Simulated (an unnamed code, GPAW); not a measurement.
## Ga2SSe under honeycomb SnS, AB: dipole along the normal against field, fitted and tested on a withheld row

System: Ga2SSe under honeycomb SnS, AB, 1 Se, 2 Ga, 2 S and 1 Sn in the cell. Cell as run: a = 3.692, b = 3.692, c = 27.195 Å, angles 90.0, 90.0, 120.0°, 6 atoms.

Method: unnamed-code plane waves; layer without images along its normal, relaxation of atoms and in-plane cell, with D3(BJ) dispersion; induced dipole against applied field (GPAW 26.7.0 and the unnamed code). Settings shared by all rows: cutoff 400 eV. The levels nearest the Fermi level on the mesh lie 1.58 eV apart, so the slab is gapped there: the smearing puts the Fermi level inside the gap, and from either face the ionisation energy is the work function plus 0.80 eV. Both are Kohn-Sham levels on the mesh, and semilocal gaps are too small, so the affinity tends to come out too large and the ionisation energy too small. The layer's cell and atoms come from the relaxation; spin-orbit coupling and temperature are left out.

Computed values, one withheld:

| field (V/Å) | dipole along the normal (e·Å) |
| --- | --- |
| -0.2 | -0.0863 |
| -0.1 | -0.0170 |
| -0.05 | 0.0176 |
| 0 | ? |
| 0.05 | 0.0866 |
| 0.1 | 0.1211 |
| 0.2 | 0.1900 |
| 0.3 | 0.2590 |

**Question.** What dipole along the normal should the row at field = 0 V/Å hold? Fit a suitable law to the other rows.

**Law.** In a weak field the induced dipole is proportional to the field, so the points should lie on a straight line whose intercept is the permanent dipole. In symbols, p = c0 + c1 F, with dipole along the normal in e·Å.

**Fit.** Least squares on 7 rows: the means are 0.0428571 for F and 0.0815714 for the value; the sums about the means are Sxx = 0.182143 and Sxy = 0.125749. So c1 = Sxy/Sxx = 0.690384 and c0 = 0.0815714 − c1 × 0.0428571 = 0.051984.

| field (V/Å) | computed | fit | computed − fit |
| --- | --- | --- | --- |
| -0.2 | -0.0863 | -0.08609 | -0.00021 |
| -0.1 | -0.0170 | -0.01705 | 0.00005 |
| -0.05 | 0.0176 | 0.01746 | 0.00014 |
| 0.05 | 0.0866 | 0.08650 | 0.00010 |
| 0.1 | 0.1211 | 0.12102 | 0.00008 |
| 0.2 | 0.1900 | 0.19006 | -0.00006 |
| 0.3 | 0.2590 | 0.25910 | -0.00010 |

The slope, 0.69 e Å²/V, is the response of the cell; times 14.40 eV Å it is a polarisability volume α of 9.94 Å³. Over the cell's area of 11.8 Å², 4πα/A = 10.6 Å, which in a slab model is d (1 − 1/ε).

**Prediction.** At field = 0 V/Å the law predicts 0.05198 e·Å. The computed value is 0.0518 e·Å, 0.00018 below the prediction. The row lies between fitted rows, so this is an interpolation. The miss is 1.6 times the rms residual of the fit, 0.00012.

Wall times in the study that this comes from, which may hold more runs than are used here (GPAW, whole script, PBE, Ga2SnSeS2, 6 atoms, k-mesh 9×9, cutoff 400 eV): 8 runs, 45 s to 2.8 min each, on 1 thread of Intel Xeon Platinum 8488C (Sapphire Rapids), shared host.

[Hosts, paths, dates, database ids (printed as entryN), source tags and the programs' standing remarks are cut or masked in the printed files.]
